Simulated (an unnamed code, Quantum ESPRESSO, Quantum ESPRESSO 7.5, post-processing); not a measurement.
## Pb(111), 4 layers, one monolayer of F on fcc sites against a metal electrode

Aim: potential against charge for Pb(111), 4 layers, one monolayer of F on fcc sites facing a metal electrode, and the capacitance that follows.

Method: plane-wave DFT, PBE, GBRV ultrasoft pseudopotentials (geometry by the unnamed code with PAW datasets; geometry under PBE), in Quantum ESPRESSO 7.5.

Most raw output is cut from this account.

## 1. The starting structure

The cell holds 5 atoms: 4 Pb and 1 F. Cell: a = 3.500 Å, b = 3.500 Å, c = 26.574 Å, α = 90.0°, β = 90.0°, γ = 60.0°. It derives from Pb. Vacuum lies along c.

This run has no spin polarisation although its electron count is odd. A spin-polarised state was not tried and may lie lower.

## 2. Relaxation with the unnamed code

The geometry comes first, from a plane-wave PAW code, so that the later runs on this slab share one structure.

input.yaml

```yaml
crystal:
  lattice:
    - [3.5001785669, 0.0, 0.0]
    - [1.7500892834, 3.0312435567, 0.0]
    - [0.0, 0.0, 26.5736514975]
  atoms:
    - { symbol: Pb, position: [0.0, 0.0, 0.2935238313] }
    - { symbol: Pb, position: [0.3333333333, 0.3333333333, 0.4010696021] }
    - { symbol: Pb, position: [0.6666666667, 0.6666666667, 0.5086153729] }
    - { symbol: Pb, position: [0.0, 0.0, 0.6161611436] }
    - { symbol: F, position: [0.3333333333, 0.3333333333, 0.6427704631] }
kpoints:
  mp_grid: { grid: [12, 12, 1] }
hamiltonian:
  xc: pbe
scf:
  occupations: { method: fermi_dirac, width: 0.1 }
  convergence: { dr2_threshold: 1.0e-08 }
efield:
  axis: 3
  dipole_correction: true
  ramp_position: 0.97
  ramp_width: 0.04
relax:
  f_tol: 0.01
  constraints: [{ sites: [0, 1] }]
output:
  write_potential: true
  write_density: true
  volumetric_format: npy
```

On the command line:

```sh
$ dft run input.yaml --threads 4 --pin off --max-ram 8192MiB --backend cpu --events-out ev --progress --plain --runs-dir out
```

It took 32 s on 4 threads of Arm Neoverse V2, shared host; peak memory 0.61 GiB.

The steps of the relaxation:

```
step  energy less that of the first step (eV)  largest force component (eV/Å)
   1                                   0.0000                          3.5615
   2                                  -0.9640                          2.2610
   3                                  -1.3115                          0.4483
   4                                  -1.4019                          0.1963
   5                                  -1.4499                          0.0834
   6                                  -1.4698                          0.0252
   7                                  -1.4709                          0.0066
```

Forces are held to the 6 operations that the run works with; a distortion that breaks them can't arise in this run.

The atoms that moved most (Å):

```
atom     dx     dy     dz  length
  F5  0.000  0.000  1.035   1.035
 Pb4  0.000  0.000  0.348   0.348
 Pb3  0.000  0.000  0.136   0.136
```

Final coordinates:

```xyz
5
Lattice="3.5002 0.0000 0.0000 1.7501 3.0312 0.0000 0.0000 0.0000 26.5737" Properties=species:S:1:pos:R:3
Pb    0.0000    0.0000    7.8000
Pb    1.7501    1.0104   10.6579
Pb    3.5002    2.0208   13.6521
Pb    0.0000    0.0000   16.7220
F     1.7501    1.0104   18.1155
```

The relaxation lowers the energy by 294 meV an atom. Held were the atoms numbered 1 and 2; the forces quoted are those on the free ones.

Read from the output:

```
free energy                     : -48433.7644 eV
energy at zero smearing         : -48433.7314 eV
smearing term TS                : 0.06592 eV
Fermi energy                    : 2.123 eV
symmetry operations             : 6
work function of the upper face : 6.187 eV
work function of the lower face : 3.846 eV
dipole along the normal         : -0.1373 e·Å
```

## 3. Ground state: charge -0.0318 e

ESM with bc3 puts vacuum below and a metal electrode at the cell's upper end, z = c/2, which holds the counter charge and sets the zero of potential. tot_charge counts missing electrons, so a negative value adds electrons. The energies and forces that the log prints for charged cells are not used here.

Level of this step: plane-wave DFT, PBE, GBRV ultrasoft pseudopotentials (Quantum ESPRESSO 7.5).

q0.in

```
&control
  prefix = 'q0'
  outdir = './out'
  pseudo_dir = './pseudo'
  calculation = 'scf'
  tprnfor = .true.
/
&system
  ibrav = 0
  nat = 5
  ntyp = 2
  ecutwfc = 40
  ecutrho = 200
  occupations = 'smearing'
  smearing = 'mv'
  degauss = 0.02
  assume_isolated = 'esm'
  esm_bc = 'bc3'
  tot_charge = -0.0318
/
&electrons
  conv_thr = 1e-08
  mixing_beta = 0.4
  electron_maxstep = 120
  mixing_mode = 'local-TF'
/
ATOMIC_SPECIES
  Pb  207.2000  pb_pbe_v1.uspp.F.UPF
  F   18.9984  f_pbe_v1.4.uspp.F.UPF
CELL_PARAMETERS angstrom
  3.50017856689006 0.00000000002887 0.00000000000000
  1.75008928342003 3.03124355672304 0.00000000000000
  0.00000000000000 0.00000000000000 26.57365149750000
ATOMIC_POSITIONS crystal
  Pb  -0.000000000000 -0.000000000000 -0.094504945922
  Pb  0.333333333333 0.333333333333 0.013040824878
  Pb  0.666666666667 0.666666666667 0.125716959778
  Pb  -0.000000000000 -0.000000000000 0.241240872613
  F   0.333333333333 0.333333333333 0.293679681110
K_POINTS automatic
  12 12 1 0 0 0
```

On the command line:

```sh
$ OMP_NUM_THREADS=1 mpirun -n 4 pw.x -nk 4 -in q0.in > q0.out
```

Read from the output:

```
Fermi energy                                                   : -3.377 eV
vacuum line at the lower end of the cell, over the Fermi level : 3.878 eV
slope of the potential above                                   : -0.5410 eV/Å
vacuum line at the upper end of the cell, over the Fermi level : 3.377 eV
```

The potential energy, planar mean oscillates, so the rows of the table below give means over windows of 2.99 Å about each position, cut where the curve ends. Its maxima inside the range that stand out by 2 % of the span (Å: eV): -1.1: 1.18, 1.9: 1.70, 4.9: 1.79, 7.4: -3.23, 9.1: 5.50. Its minima: -2.5: -16.1, 0.3: -16.2, 3.3: -16.0, 6.4: -16.6, 7.8: -3.84.

Electrostatic potential energy of an electron; zero at the Fermi level. Potential energy, planar mean against z; means over each step:

z (Å), potential energy, planar mean (eV) and a bar from the least value:
```
   -11.79        3.9 #############################
    -8.80        3.9 #############################
    -5.81        3.8 #############################
    -2.82       -5.9 ##
     0.17       -6.2 #
     3.16       -6.0 ##
     6.15       -6.7 
     9.14        3.7 #############################
    12.13        4.1 ##############################
```

The run needed 37 iterations to bring the estimated error under 1e-08 Ry.

Inside the slab this potential holds the local part of the pseudopotentials, which can be repulsive at the nuclei; only its value in the vacuum has a meaning of its own.

Gauss's law asks for a slope of 180.95 q/A = -0.542 eV/Å in the gap; the run gives -0.541.

## 4. Self-consistent run: charge -0.0159 e

The charge is stepped; where the run before has converged, its density is the start.

q1.in, as its differences from the input of step 3:

```diff
@@ -1,3 +1,3 @@
 &control
-  prefix = 'q0'
+  prefix = 'q1'
   outdir = './out'
@@ -18,3 +18,3 @@
   esm_bc = 'bc3'
-  tot_charge = -0.0318
+  tot_charge = -0.0159
 /
@@ -25,2 +25,3 @@
   mixing_mode = 'local-TF'
+  startingpot = 'file'
 /
```

On the command line:

```sh
$ cp -r out/q0.save out/q1.save
$ OMP_NUM_THREADS=1 mpirun -n 4 pw.x -nk 4 -in q1.in > q1.out
```

Read from the output:

```
Fermi energy                                                   : -4.809 eV
vacuum line at the lower end of the cell, over the Fermi level : 3.883 eV
slope of the potential above                                   : -0.2705 eV/Å
vacuum line at the upper end of the cell, over the Fermi level : 4.809 eV
```

The electrode's potential over the Fermi level goes from 3.377 to 4.809 eV, the far face's from 3.878 to 3.883 eV.

## 5. Self-consistent run

q2.in, as its differences from the input of step 4:

```diff
@@ -1,3 +1,3 @@
 &control
-  prefix = 'q1'
+  prefix = 'q2'
   outdir = './out'
@@ -18,3 +18,3 @@
   esm_bc = 'bc3'
-  tot_charge = -0.0159
+  tot_charge = 0.0
 /
```

On the command line:

```sh
$ cp -r out/q1.save out/q2.save
$ OMP_NUM_THREADS=1 mpirun -n 4 pw.x -nk 4 -in q2.in > q2.out
```

Read from the output:

- Fermi energy: -6.246 eV
- vacuum line at the lower end of the cell, over the Fermi level: 3.891 eV
- slope of the potential above: 4.92e-5 eV/Å
- vacuum line at the upper end of the cell, over the Fermi level: 6.246 eV

The run needed 31 iterations to bring the estimated error under 1e-08 Ry.

The electrode's potential over the Fermi level goes from 4.809 to 6.246 eV, the far face's from 3.883 to 3.891 eV.

## 6. Ground state: charge 0.0159 e

q3.in, as its differences from the input of step 5:

```diff
@@ -1,3 +1,3 @@
 &control
-  prefix = 'q2'
+  prefix = 'q3'
   outdir = './out'
@@ -18,3 +18,3 @@
   esm_bc = 'bc3'
-  tot_charge = 0.0
+  tot_charge = 0.0159
 /
```

On the command line:

```sh
$ cp -r out/q2.save out/q3.save
$ OMP_NUM_THREADS=1 mpirun -n 4 pw.x -nk 4 -in q3.in > q3.out
```

This step gave:

- Fermi energy: -7.689 eV
- vacuum line at the lower end of the cell, over the Fermi level: 3.892 eV
- slope of the potential above: 0.2706 eV/Å
- vacuum line at the upper end of the cell, over the Fermi level: 7.689 eV

The electrode's potential over the Fermi level goes from 6.246 to 7.689 eV, the far face's from 3.891 to 3.892 eV.

## 7. Ground state: charge 0.0318 e

q4.in, as its differences from the input of step 6:

```diff
@@ -1,3 +1,3 @@
 &control
-  prefix = 'q3'
+  prefix = 'q4'
   outdir = './out'
@@ -18,3 +18,3 @@
   esm_bc = 'bc3'
-  tot_charge = 0.0159
+  tot_charge = 0.0318
 /
```

On the command line:

```sh
$ cp -r out/q3.save out/q4.save
$ OMP_NUM_THREADS=1 mpirun -n 4 pw.x -nk 4 -in q4.in > q4.out
```

Hardware: 4 MPI ranks.

Numbers from this step:

* Fermi energy: -9.135 eV
* vacuum line at the lower end of the cell, over the Fermi level: 3.896 eV
* slope of the potential above: 0.5412 eV/Å
* vacuum line at the upper end of the cell, over the Fermi level: 9.134 eV

The electrode's potential over the Fermi level goes from 7.689 to 9.134 eV, the far face's from 3.892 to 3.896 eV.

## 8. Self-consistent run: charge 0.0637 e

q5.in, as its differences from the input of step 7:

```diff
@@ -1,3 +1,3 @@
 &control
-  prefix = 'q4'
+  prefix = 'q5'
   outdir = './out'
@@ -18,3 +18,3 @@
   esm_bc = 'bc3'
-  tot_charge = 0.0318
+  tot_charge = 0.0637
 /
```

On the command line:

```sh
$ cp -r out/q4.save out/q5.save
$ OMP_NUM_THREADS=1 mpirun -n 4 pw.x -nk 4 -in q5.in > q5.out
```

Read from the output:

```
Fermi energy                                                   : -12.05 eV
vacuum line at the lower end of the cell, over the Fermi level : 3.907 eV
slope of the potential above                                   : 1.084 eV/Å
vacuum line at the upper end of the cell, over the Fermi level : 12.05 eV
```

The electrode's potential over the Fermi level goes from 9.134 to 12.047 eV, the far face's from 3.896 to 3.907 eV.

Gauss's law asks for a slope of 180.95 q/A = 1.086 eV/Å in the gap; the run gives 1.084.

Each curve counts from the Fermi level of its own run.

The potential energy (potential at -0.0318 e) oscillates, so the rows of the table below give means over windows of 2.99 Å about each position, cut where the curve ends. Its maxima inside the range that stand out by 2 % of the span (Å: eV): -1.1: 1.18, 1.9: 1.70, 4.9: 1.79, 7.4: -3.23, 9.1: 5.50. Its minima: -2.5: -16.1, 0.3: -16.2, 3.3: -16.0, 6.4: -16.6, 7.8: -3.84.

The runs together. Table of potential energy by z; means over each step:

```
 z (Å)  potential at -0.0318 e (eV)  potential at -0.0159 e (eV)  potential at 0 e (eV)  potential at 0.0159 e (eV)  potential at 0.0318 e (eV)  potential at 0.0637 e (eV)
-11.79                         3.88                         3.88                   3.89                        3.89                        3.90                        3.91
 -8.80                         3.88                         3.88                   3.89                        3.89                        3.90                        3.91
 -5.81                         3.78                         3.79                   3.80                        3.80                        3.80                        3.81
 -2.82                        -5.91                        -5.90                  -5.90                       -5.90                       -5.90                       -5.89
  0.17                        -6.22                        -6.21                  -6.21                       -6.20                       -6.20                       -6.19
  3.16                        -6.00                        -6.00                  -5.99                       -5.99                       -5.99                       -5.99
  6.15                        -6.71                        -6.69                  -6.67                       -6.66                       -6.65                       -6.62
  9.14                         3.70                         4.04                   4.38                        4.73                        5.08                        5.79
 12.13                         4.13                         5.18                   6.25                        7.31                        8.39                        10.5
```

## 9. Potential against charge, and the capacitance

Numbers from this step:

```
mean capacitance (straight-line fit) : 1.663 μF/cm²
effective gap ε₀/C                   : 5.323 Å
```

Electrode's potential less the Fermi level against charge of the slab:

```
charge of the slab (1e13 e/cm²)  electrode's potential less the Fermi level (eV)
                          -3.00                                             3.38
                          -1.50                                             4.81
                           0.00                                             6.25
                           1.50                                             7.69
                           3.00                                             9.13
                           6.00                                             12.0
```

Differential capacitance against charge of the slab:

```
charge of the slab (1e13 e/cm²)  differential capacitance (μF/cm²)
                          -2.25                               1.68
                          -0.75                               1.67
                           0.75                               1.66
                           2.25                               1.66
                           4.50                               1.65
```

## 10. Ground state: constant Fermi level -5.5 eV

GC-SCF turns the question round: the Fermi level is set (gcscf_mu, against the electrode) and the charge is found.

mu0.in, as its differences from the input of step 8:

```diff
@@ -1,3 +1,3 @@
 &control
-  prefix = 'q5'
+  prefix = 'mu0'
   outdir = './out'
@@ -18,10 +18,14 @@
   esm_bc = 'bc3'
-  tot_charge = 0.0637
+  lgcscf = .true.
+  gcscf_mu = -5.5
+  gcscf_conv_thr = 0.001
 /
 &electrons
-  conv_thr = 1e-08
-  mixing_beta = 0.4
-  electron_maxstep = 120
-  mixing_mode = 'local-TF'
-  startingpot = 'file'
+  conv_thr = 1e-09
+  mixing_beta = 0.2
+  electron_maxstep = 160
+  mixing_mode = 'TF'
+  diagonalization = 'rmm-davidson'
+  diago_rmm_conv = .false.
+  diago_full_acc = .true.
 /
```

On the command line:

```sh
$ OMP_NUM_THREADS=1 mpirun -n 4 pw.x -nk 4 -in mu0.in > mu0.out
```

Hardware: 4 MPI ranks.

Numbers from this step:

| Item | Value |
| --- | --- |
| Fermi energy | -5.500 eV |
| charge found by GC-SCF | -0.008236 e |
| vacuum line at the lower end of the cell, over the Fermi level | 3.884 eV |
| slope of the potential above | -0.1401 eV/Å |
| vacuum line at the upper end of the cell, over the Fermi level | 5.500 eV |

The potential energy, planar mean oscillates, so the rows of the table below give means over windows of 1 Å about each position, cut where the curve ends. Its maxima inside the range that stand out by 2 % of the span (Å: eV): -1.1: 1.18, 1.9: 1.71, 4.9: 1.79, 7.4: -3.16, 9.4: 6.00. Its minima: -2.5: -16.1, 0.3: -16.2, 3.3: -16.0, 6.4: -16.6, 7.8: -3.73.

Electrostatic potential energy of an electron; zero at the Fermi level. Table of potential energy, planar mean by z; means over each step:

```
z (Å)  potential energy, planar mean (eV)
  -13                                3.88
  -12                                3.88
  -11                                3.88
  -10                                3.88
   -9                                3.88
   -8                                3.88
   -7                                3.88
   -6                                3.87
   -5                                3.72
   -4                                2.15
   -3                               -9.68
   -2                               -9.49
   -1                               0.122
    0                               -11.7
    1                               -7.18
    2                               0.643
    3                               -11.6
    4                               -6.96
    5                               0.851
    6                               -11.2
    7                               -9.01
    8                              -0.409
    9                                5.77
   10                                5.95
   11                                5.82
   12                                5.68
   13                                5.56
```

Gauss's law asks for a slope of 180.95 q/A = -0.140 eV/Å in the gap; the run gives -0.140.

## 11. Ground state: constant Fermi level -5.0 eV

mu1.in, as its differences from the input of step 10:

```diff
@@ -1,3 +1,3 @@
 &control
-  prefix = 'mu0'
+  prefix = 'mu1'
   outdir = './out'
@@ -19,3 +19,3 @@
   lgcscf = .true.
-  gcscf_mu = -5.5
+  gcscf_mu = -5.0
   gcscf_conv_thr = 0.001
```

On the command line:

```sh
$ OMP_NUM_THREADS=1 mpirun -n 4 pw.x -nk 4 -in mu1.in > mu1.out
```

Numbers from this step:

- Fermi energy: -5.001 eV
- charge found by GC-SCF: -0.01377 e
- vacuum line at the lower end of the cell, over the Fermi level: 3.880 eV
- slope of the potential above: -0.2342 eV/Å
- vacuum line at the upper end of the cell, over the Fermi level: 5.001 eV

Gauss's law asks for a slope of 180.95 q/A = -0.235 eV/Å in the gap; the run gives -0.234.

(Continued in part 2 of 2.)

[Logs are printed without paths, hosts, clocks, repeated set-up lines and the standing remarks that a program may print on its own settings, such as how far it seeks lower states.]

[Hosts, paths, dates, database ids (printed as entryN), source tags and the programs' standing remarks are cut or masked in the printed files.]

[Maps of the electrostatic potential energy from the unnamed code leave out the sawtooth potential of an applied field or a dipole correction, so their vacuum need not be flat; planar profiles and work functions include it.]
